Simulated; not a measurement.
# 1T-TiSe2 monolayer in a perpendicular field, part 2 of 3

Aim: how the 1T-TiSe2 monolayer screens a field along its normal, and what the field does to its bands. A positive field points along +c.

Plane-wave DFT, PBE-D3(BJ), built-in PAW (the session's first sound run).

So far. Step 2 (Relaxation): The lattice constant a goes from 3.540 to 3.481 Å.

## (3) Atoms held, field 0

A sawtooth potential applies the field, turning back in the middle of the vacuum. With the dipole correction the typed value is the field outside the slab. The induced dipole is small, so the SCF threshold is tight.

The cell differs from the one that the last finished run ended in (c 30.610 → 21.133 Å).

input.yaml

```yaml
crystal:
  lattice:
    - [3.480870149, 0.0, 0.0]
    - [-1.7404350745, 3.0145219763, 0.0]
    - [0.0, 0.0, 21.1328157208]
  atoms:
    - { symbol: Se, position: [0.6666666667, 0.3333333333, 0.4258779388] }
    - { symbol: Ti, position: [0.0, 0.0, 0.5] }
    - { symbol: Se, position: [0.3333333333, 0.6666666667, 0.5741220612] }
kpoints:
  mp_grid: { grid: [18, 18, 1] }
  band_path:
    path: [[0, 0, 0], [0.5, 0, 0], [0.33333333, 0.33333333, 0], [0, 0, 0]]
    npoints: 16
hamiltonian:
  xc: pbe
  dispersion: d3bj
scf:
  occupations: { method: fermi_dirac, width: 0.02585 }
  convergence: { dr2_threshold: 1.0e-10 }
efield:
  axis: 3
  dipole_correction: true
  ramp_position: 0.97
  ramp_width: 0.06
  amplitude: 0
output:
  dos: { projected: true, e_range: [-6, 5] }
  bader: true
  write_potential: true
  write_density: true
  volumetric_format: npy
  elf: true
```

On the command line:

```sh
dft run input.yaml --threads 4 --pin off --max-ram 6144MiB --backend cpu --events-out ev --progress --plain --runs-dir out
```

Numbers of over 12 decimals in the logs are rounded to 6 here.

The log of the run:

```text
[...]
Crystal: 3 atoms, lattice volume = 221.750 Å³
Basis set: ecut = 420 eV, 4325 PW (Γ)
Bands: 27, of which v1, the nominal top of the filled ones, is band 22 counted from 1 (21 counted from 0)
Symmetry: 6 space group operations
k-points: 37 of 324 (time reversal used)
[...]
SCF iter   1: F=—  HF=-13442.094512 eV  |F-HF|=—  |Δ(HF+E_count)|=         —  Δρ=9.42e-4  dr2=2.43e-3  ethr=1.77e-3  p=-0.000 e·Å  D=-1.98e-15 V/Å  ΔV_dip=0.00 eV  dr2_dipole=1.20e-8  V_vac-E_F(+/−)=5.35/5.35 eV  ⟨swp⟩=8.4  Hψ=4765  notcnv=0
efield: sawtooth ramp at fractional position 0.9700 (set: `efield.ramp_position`, or a place that a band, a saddle search or an elastic batch's reference lends), width 0.0600; the density the first Hamiltonian is built on has a dipole p = -0.000 e·Å; the dipole correction subtracts the counter field D = -1.98e-15 V/Å, which shifts the + side's vacuum level by +0.00 eV against the − side's; the planar-averaged density in the ramp window peaks in size at 8.1e-6 e/Å³
[...]
SCF iter   2: F=—  HF=-13442.096104 eV  |F-HF|=—  |Δ(HF+E_count)|=   1.59e-3  Δρ=8.67e-4  dr2=4.67e-3  ethr=5.52e-6  p=0.000 e·Å  D=1.27e-5 V/Å  ΔV_dip=-0.00 eV  dr2_dipole=7.02e-8  V_vac-E_F(+/−)=5.30/5.30 eV  ⟨swp⟩=2.9  Hψ=2329  notcnv=0  defer=10
[...]
SCF iter   9: F=-13442.095707 eV  HF=-13442.095707 eV  |F-HF|=1.82e-12  |Δ(HF+E_count)|=  2.00e-10  Δρ=4.29e-8  dr2=1.32e-11  ethr=1.00e-12  p=0.000 e·Å  D=2.18e-7 V/Å  ΔV_dip=-0.00 eV  dr2_dipole=1.73e-12  V_vac-E_F(+/−)=5.26/5.26 eV  ⟨swp⟩=4.7  Hψ=2596  notcnv=0
SCF 1 converged in 9 iterations: F = -13442.095707 eV  dr2 = 1.32e-11
[...]
NSCF: frozen V_eff on 49 k-points
efield: sawtooth ramp at fractional position 0.9700 (kept from the solve that this one continues, or follows in the run), width 0.0600; the density the first Hamiltonian is built on has a dipole p = 0.000 e·Å; the dipole correction subtracts the counter field D = 2.18e-7 V/Å, which shifts the + side's vacuum level by -0.00 eV against the − side's; the planar-averaged density in the ramp window peaks in size at 4.7e-6 e/Å³
[...]
SCF converged after 9 iterations
Free energy (F): -13442.095707 eV
[...]
Internal energy: -13442.093794 eV  (E = F + TS)
E sigma→0 (E₀):  -13442.094751 eV
Entropy (-TS):   -0.001913 eV (-0.638 meV/atom)
Fermi energy:    -0.895124 eV
Dipole field:    D = -0.000001 V/Å  (p = -0.000002 e·Å, saw-weighted, corrected)
Work function:   Φ+ = 5.2588 eV   Φ− = 5.2587 eV
Levels:          The Fermi level and band energies are counted from a zero that moves with the ramp; work functions are not
[...]
--- Band table (eV; the first three rows and the last of 37) ---
  k-point 0: bands = [... 18 lower, -2.9874, -2.4586, -0.3801, -0.3801, -0.2928, -0.2928, -0.1263, 2.6839, ... 1 higher]
  k-point 1: bands = [... 18 lower, -2.9784, -2.2892, -0.8684, -0.7027, -0.2593, 0.0108, 0.1079, 2.4819, ... 1 higher]
  k-point 2: bands = [... 18 lower, -2.9557, -2.0622, -1.6083, -1.0531, -0.3093, 0.3015, 0.3303, 2.0781, ... 1 higher]
  k-point 36: bands = [... 18 lower, -4.9142, -3.6688, -3.2279, -3.2279, 0.3764, 0.5992, 0.5992, 2.0986, ... 1 higher]
--- Bader charges: 3 sites ---
  site symbol  charge [e]  shift [e]
     0     Se     -0.7904     0.0001
     1     Ti      1.5807     0.0001
     2     Se     -0.7904     0.0001
  estimated error of the sums over rays = 6.9e-4 e
```

Run time: 13 s. Hardware: 4 threads of Arm Neoverse V2, shared host; peak memory 0.63 GiB.

Reading the cycles: dr2 is the Hartree energy of the density residual (eV), the measure of convergence; HF is the Harris–Foulkes estimate of the energy, which meets the free energy F at convergence.

Numbers from this step:

```yaml
energy_at_zero_smearing: -13442.0948 eV
work_function_upper_face: 5.259 eV
dipole_along_the_normal: -1.79e-6 e·Å
```

Running mean over a fixed 2.8 Å (it still follows the layers) of the planar mean; the ramp of the sawtooth is left out. The electron's electrostatic potential energy less the Fermi level by z:

z (Å), electron's electrostatic potential energy less the Fermi level (eV) and a bar from the least value:
```
      3.0       5.26 ##############################
      3.5       5.26 ##############################
      4.0       5.26 ##############################
      4.5       5.26 ##############################
      5.0       5.26 ##############################
      5.5       5.25 ##############################
      6.0       5.21 ##############################
      6.5       5.05 #############################
      7.0       4.31 ############################
      7.5       2.87 ########################
      8.0       1.21 ###################
      8.5      -0.61 ##############
      9.0      -2.75 #########
      9.5      -4.92 ###
     10.0      -5.86 #
     10.5      -6.08 
     11.0      -5.96 
     11.5      -5.31 ##
     12.0      -3.37 #######
     12.5      -1.13 #############
     13.0       0.74 ##################
     13.5       2.45 #######################
     14.0       3.97 ###########################
     14.5       4.94 #############################
     15.0       5.19 ##############################
     15.5       5.24 ##############################
     16.0       5.26 ##############################
     16.5       5.26 ##############################
     17.0       5.26 ##############################
     17.5       5.26 ##############################
     18.0       5.26 ##############################
```

The density of states has structure finer than the step of the table below, so its rows give means over 0.25 eV, whole bins alone (the curve runs from -6 to 1.99 eV). Peaks (eV: height): -4.040: 16.5, -3.130: 6.66, -2.750: 6.14, -2.060: 8.13, 0.620: 7.51, 1.470: 10.5, 1.770: 15.7.

Table of density of states by energy, zero at the Fermi level; means over each step:

energy (eV), density of states (states/eV a cell) and a bar:
```
    -5.50        0.0 
    -5.25        0.1 
    -5.00        0.9 #####
    -4.75        1.0 #####
    -4.50        1.9 ##########
    -4.25        2.2 ###########
    -4.00        5.8 ############################
    -3.75        2.3 ###########
    -3.50        1.0 #####
    -3.25        1.6 ########
    -3.00        3.2 ################
    -2.75        3.4 #################
    -2.50        3.5 #################
    -2.25        4.5 ######################
    -2.00        4.4 ######################
    -1.75        2.7 #############
    -1.50        2.1 ###########
    -1.25        2.8 ##############
    -1.00        2.3 ############
    -0.75        0.9 ####
    -0.50        0.5 ###
    -0.25        0.4 ##
     0.00        1.0 #####
     0.25        1.5 ########
     0.50        2.8 ##############
     0.75        2.1 ##########
     1.00        1.4 #######
     1.25        3.2 ################
     1.50        5.7 ############################
     1.75        6.1 ##############################
```

Projected DOS per atom over height of the atomic layer and energy from the Fermi level. Layers: Se Ti Se from below.

Ten even steps from '_' (0.00 states/eV) to '@' (4.88 states/eV), each cell a mean:
```
__**__
..@@..
__::__
__--__
__--__
__..__
______
______
::__::
..__..
::..::
------
::::::
::..::
..__..
..__..
--..--
......
______
______
______
______
```
Columns: height of the atomic layer (Å) from 9 to 12.1; rows upwards: energy from the Fermi level (eV) from -5.96 to 1.96.

The electronic bands at the labelled points (eV, zero at the Fermi level):

```
  point  band 19  band 20  band 21  band 22  band 23  band 24  band 25  band 26
      Γ    -2.09    -1.56     0.52     0.52     0.60     0.60     0.77     3.58
halfway    -2.77    -2.04    -1.15    -0.80     0.27     1.53     1.57     2.64
      M    -2.76    -2.28    -1.95    -0.98    -0.09     1.47     1.88     3.45
halfway    -2.79    -2.59    -2.25    -2.03     0.71     1.53     1.73     2.82
      K    -4.02    -2.77    -2.33    -2.33     1.27     1.49     1.49     2.99
halfway    -3.06    -2.08    -1.82    -1.09     0.71     1.25     1.75     2.62
      Γ    -2.09    -1.56     0.52     0.52     0.60     0.60     0.77     3.58
```

Electrostatic potential energy in the ca plane at fractional y = 0.000, with atoms of Ti within 0.2 Å of it. With pseudopotentials it is smooth inside the atoms' cores, unlike the true potential.

Values in eV, 5 rows by 16 columns, each cell a mean:
```
  4   4   4   4   4   4   4   0 -23 -23   0   4   4   4   4   4
  4   4   4   4   4   4   2  -2  -5  -5  -2   2   4   4   4   4
  4   4   4   4   4   4   1  -6  -1  -1  -6   1   4   4   4   4
  4   4   4   4   4   4   3  -1 -10 -10  -1   3   4   4   4   4
  4   4   4   4   4   4   4  -1 -26 -25   0   4   4   4   4   4
```
Columns run along c (16.0 Å, from fractional 0.08 to 0.84 of the cell; values clipped at the 3rd and 97th percentile), rows up along a (3.5 Å). Atoms in or near the plane, at fractional coordinates: Ti at (0.50, 0.00).

Valence density in the ca plane at fractional y = 0.000, with atoms of Ti within 0.2 Å of it. It is the smooth field of the valence electrons, not physical close to the nuclei.

Values in units of 1e0 e/Å³, 5 rows by 16 columns, each cell a mean:
```
0.0 0.0 0.0 0.0 0.0 0.0 0.0 0.2 2.9 2.8 0.1 0.0 0.0 0.0 0.0 0.0
0.0 0.0 0.0 0.0 0.0 0.0 0.1 0.3 0.3 0.3 0.3 0.1 0.0 0.0 0.0 0.0
0.0 0.0 0.0 0.0 0.0 0.0 0.2 0.4 0.2 0.2 0.4 0.1 0.0 0.0 0.0 0.0
0.0 0.0 0.0 0.0 0.0 0.0 0.1 0.3 0.5 0.5 0.3 0.1 0.0 0.0 0.0 0.0
0.0 0.0 0.0 0.0 0.0 0.0 0.0 0.1 4.1 3.9 0.1 0.0 0.0 0.0 0.0 0.0
```
Columns run along c (16.0 Å, from fractional 0.08 to 0.84 of the cell), rows up along a (3.5 Å). Atoms in or near the plane, at fractional coordinates: Ti at (0.50, 0.00).

ELF in the ca plane at fractional y = 0.000, with atoms of Ti within 0.2 Å of it. It is the smooth field of the valence electrons, not physical close to the nuclei.

Ten even steps from '0' (0.00) to '9' (0.74), each cell a mean:
```
00000000000000000001213746611110000000000000
00000000000000000134542576335532100000000000
00000000000000012578985211379886310000000000
00000000000000025899998523799998631000000000
00000000000000135899998634899999741000000000
00000000000000014689997312589997521000000000
00000000000000001357763233257764200000000000
00000000000000000012322778513321000000000000
00000000000000000001103614611100000000000000
```
Columns run along c (16.0 Å, from fractional 0.08 to 0.84 of the cell), rows up along a (3.5 Å). Atoms in or near the plane, at fractional coordinates: Ti at (0.50, 0.00).

The work function of the upper face is 5.26 eV.

## (4) Single point, field 0.1 V/Å

Edit input.yaml of step 3 so:

```diff
@@ -25,6 +25,4 @@
   ramp_width: 0.06
-  amplitude: 0
+  amplitude: 0.1
 output:
-  dos: { projected: true, e_range: [-6, 5] }
-  bader: true
   write_potential: true
@@ -32,2 +30 @@
   volumetric_format: npy
-  elf: true
```

The log of the run:

```text
[...]
Crystal: 3 atoms, lattice volume = 221.750 Å³
Basis set: ecut = 420 eV, 4325 PW (Γ)
Bands: 27, of which v1, the nominal top of the filled ones, is band 22 counted from 1 (21 counted from 0)
Symmetry: 6 space group operations
k-points: 37 of 324 (time reversal used)
[...]
k-point 0: bands = [... 18 lower, -2.9878, -2.4591, -0.3805, -0.3805, -0.2932, -0.2932, -0.1267, 2.6835, ... 1 higher]
  k-point 1: bands = [... 18 lower, -2.9788, -2.2897, -0.8688, -0.7031, -0.2597, 0.0103, 0.1074, 2.4814, ... 1 higher]
  k-point 2: bands = [... 18 lower, -2.9561, -2.0628, -1.6087, -1.0536, -0.3098, 0.3011, 0.3297, 2.0775, ... 1 higher]
  k-point 36: bands = [... 18 lower, -4.9096, -3.6692, -3.2377, -3.2189, 0.3760, 0.5987, 0.5988, 2.0965, ... 1 higher]
[key lines of the parts left out:]
SCF converged after 11 iterations
Free energy (F): -13442.097262 eV
Fermi energy:    -0.895538 eV
Dipole field:    D = 0.025373 V/Å  (p = 0.031094 e·Å, saw-weighted, corrected)
```

Run time: 8.1 s. Hardware: 4 threads; peak memory 0.59 GiB.

The dipole is 0.0311 e·Å.

## (5) Single point, field -0.1 V/Å

Edit input.yaml of step 4 so:

```diff
@@ -25,3 +25,3 @@
   ramp_width: 0.06
-  amplitude: 0.1
+  amplitude: -0.1
 output:
```

The log of the run:

```text
[...]
Crystal: 3 atoms, lattice volume = 221.750 Å³
Basis set: ecut = 420 eV, 4325 PW (Γ)
Bands: 27, of which v1, the nominal top of the filled ones, is band 22 counted from 1 (21 counted from 0)
Symmetry: 6 space group operations
k-points: 37 of 324 (time reversal used)
[...]
k-point 0: bands = [... 18 lower, -2.9878, -2.4591, -0.3805, -0.3805, -0.2932, -0.2932, -0.1267, 2.6835, ... 1 higher]
  k-point 1: bands = [... 18 lower, -2.9788, -2.2897, -0.8688, -0.7031, -0.2597, 0.0103, 0.1074, 2.4814, ... 1 higher]
  k-point 2: bands = [... 18 lower, -2.9561, -2.0628, -1.6087, -1.0536, -0.3098, 0.3011, 0.3297, 2.0775, ... 1 higher]
  k-point 36: bands = [... 18 lower, -4.9096, -3.6692, -3.2377, -3.2189, 0.3760, 0.5987, 0.5988, 2.0965, ... 1 higher]
[key lines of the parts left out:]
SCF converged after 11 iterations
Free energy (F): -13442.097262 eV
Fermi energy:    -0.895538 eV
Dipole field:    D = -0.025373 V/Å  (p = -0.031094 e·Å, saw-weighted, corrected)
```

It took 7.9 s on 4 threads; peak memory 0.59 GiB; 30 s of CPU time.

The dipole is -0.0311 e·Å.

## (6) Atoms held, field 0.5 V/Å

Edit input.yaml of step 5 so:

```diff
@@ -25,3 +25,3 @@
   ramp_width: 0.06
-  amplitude: -0.1
+  amplitude: 0.5
 output:
```

The log of the run:

```text
[...]
Crystal: 3 atoms, lattice volume = 221.750 Å³
Basis set: ecut = 420 eV, 4325 PW (Γ)
Bands: 27, of which v1, the nominal top of the filled ones, is band 22 counted from 1 (21 counted from 0)
Symmetry: 6 space group operations
k-points: 37 of 324 (time reversal used)
[...]
k-point 0: bands = [... 18 lower, -2.9986, -2.4717, -0.3910, -0.3910, -0.3039, -0.3039, -0.1382, 2.4081, ... 1 higher]
  k-point 1: bands = [... 18 lower, -2.9896, -2.3023, -0.8793, -0.7137, -0.2702, -0.0002, 0.0954, 2.4243, ... 1 higher]
  k-point 2: bands = [... 18 lower, -2.9669, -2.0754, -1.6191, -1.0641, -0.3200, 0.2905, 0.3170, 2.0586, ... 1 higher]
  k-point 36: bands = [... 18 lower, -4.9002, -3.6786, -3.2859, -3.1917, 0.3656, 0.5881, 0.5883, 2.0794, ... 1 higher]
[key lines of the parts left out:]
SCF converged after 11 iterations
Free energy (F): -13442.134597 eV
Fermi energy:    -0.905735 eV
Dipole field:    D = 0.127021 V/Å  (p = 0.155661 e·Å, saw-weighted, corrected)
```

Elapsed: 8.4 s, on 4 threads; peak memory 0.6 GiB.

The dipole is 0.156 e·Å.

## (7) Atoms held, field -0.3 V/Å

Edit input.yaml of step 6 so:

```diff
@@ -25,4 +25,6 @@
   ramp_width: 0.06
-  amplitude: 0.5
+  amplitude: -0.3
 output:
+  dos: { projected: true, e_range: [-6, 5] }
+  bader: true
   write_potential: true
@@ -30 +32,2 @@
   volumetric_format: npy
+  elf: true
```

The log of the run:

```text
[...]
Crystal: 3 atoms, lattice volume = 221.750 Å³
Basis set: ecut = 420 eV, 4325 PW (Γ)
Bands: 27, of which v1, the nominal top of the filled ones, is band 22 counted from 1 (21 counted from 0)
Symmetry: 6 space group operations
k-points: 37 of 324 (time reversal used)
[...]
k-point 2: bands = [... 18 lower, -2.9597, -2.0669, -1.6121, -1.0571, -0.3131, 0.2976, 0.3256, 2.0721, ... 1 higher]
  k-point 36: bands = [... 18 lower, -4.9030, -3.6723, -3.2601, -3.2035, 0.3725, 0.5952, 0.5953, 2.0898, ... 1 higher]
--- Bader charges: 3 sites ---
  site symbol  charge [e]  shift [e]
     0     Se     -0.7756     0.0001
     1     Ti      1.5807     0.0001
     2     Se     -0.8050     0.0001
  estimated error of the sums over rays = 5.5e-4 e
[key lines of the parts left out:]
SCF converged after 11 iterations
Free energy (F): -13442.109702 eV
Fermi energy:    -0.898902 eV
Dipole field:    D = -0.076150 V/Å  (p = -0.093320 e·Å, saw-weighted, corrected)
```

The job ended after 14 s (4 threads; peak memory 0.61 GiB).

The dipole is -0.0933 e·Å.

## (8) Response, atoms held

This step: plane-wave DFT, PBE-D3(BJ), built-in PAW; response to a field along the normal, atoms held.

The dipoles give the slope, and the difference of two potentials shows where the field is screened.

This step gave:

```
equivalent conductor thickness p/(ε₀AE) : 5.362 Å
distance between the outer atoms        : 3.133 Å
```

Dipole of the cell against applied field:

```csv
applied field (V/Å),dipole of the cell (e·Å)
-0.300,-0.0933
-0.100,-0.0311
0.000,-1.8e-6
0.100,0.0311
0.500,0.156
```

Local field over the applied field, running mean. From the potentials at -0.1 and 0.1 V/Å; running mean over 2.5 Å. Table of local field over applied field by z:

```
z (Å)  local field over applied field
 4.11                           0.999
 4.40                           0.999
 4.84                           0.997
 5.14                           0.994
 5.58                           0.986
 5.87                           0.973
 6.16                           0.952
 6.60                           0.891
 6.90                           0.825
 7.19                           0.738
 7.63                           0.586
 7.92                           0.480
 8.37                           0.324
 8.66                           0.227
 8.95                           0.148
 9.39                          0.0742
 9.69                          0.0515
 9.98                          0.0382
10.42                          0.0253
10.71                          0.0253
11.15                          0.0382
11.45                          0.0515
11.74                          0.0742
12.18                           0.148
12.47                           0.227
12.77                           0.324
13.21                           0.480
13.50                           0.586
13.94                           0.738
14.24                           0.825
14.53                           0.891
14.97                           0.952
15.26                           0.973
15.56                           0.986
16.00                           0.994
16.29                           0.997
16.73                           0.999
17.02                           0.999
```

Electrons, planar mean, per unit field. Table of induced electron density by z:

```csv
z (Å),induced electron density (e/Å³ per V/Å)
4.5,5.4e-6
5.0,1.7e-5
5.5,5.4e-5
6.0,1.6e-4
6.5,4.5e-4
7.0,0.00117
7.5,0.00259
8.0,0.00371
8.5,0.00186
9.0,5.5e-4
9.5,6.4e-4
10.0,-8.1e-4
10.5,-1.6e-4
11.0,9.1e-4
11.5,-3.7e-4
12.0,-5.5e-4
12.5,-0.00126
13.0,-0.00354
13.5,-0.00304
14.0,-0.00148
14.5,-5.9e-4
15.0,-2.1e-4
15.5,-7.3e-5
16.0,-2.3e-5
16.5,-7.3e-6
17.0,-2.2e-6
```

By hand: between -0.1 and 0.1 V/Å the dipole changes by 0.06219 e·Å, a slope of 0.3109 e·Å²/V. A perfect conductor of thickness t has p = ε₀AEt, so t = 180.95 × 0.3109 / 10.493 = 5.36 Å (e/ε₀ = 180.95 V·Å, A in Å²).

The induced dipole is that of a conductor 5.36 Å thick.

(Continued in part 3 of 3.)

[Logs are printed without paths, hosts, clocks, repeated set-up lines and the standing remarks that a program may print on its own settings, such as how far it seeks lower states.]

[Hosts, paths, dates, database ids (printed as entryN), source tags and the programs' standing remarks are cut or masked in the printed files.]

[Maps of the electrostatic potential energy from the program leave out the sawtooth potential of an applied field or a dipole correction, so their vacuum need not be flat; planar profiles and work functions include it.]

[The density of states shown here was stored with 400 of the rows of the run's finer table, so its peaks can read low, often by over a quarter, or be missed, and its means over a window can be off by a tenth or more.]
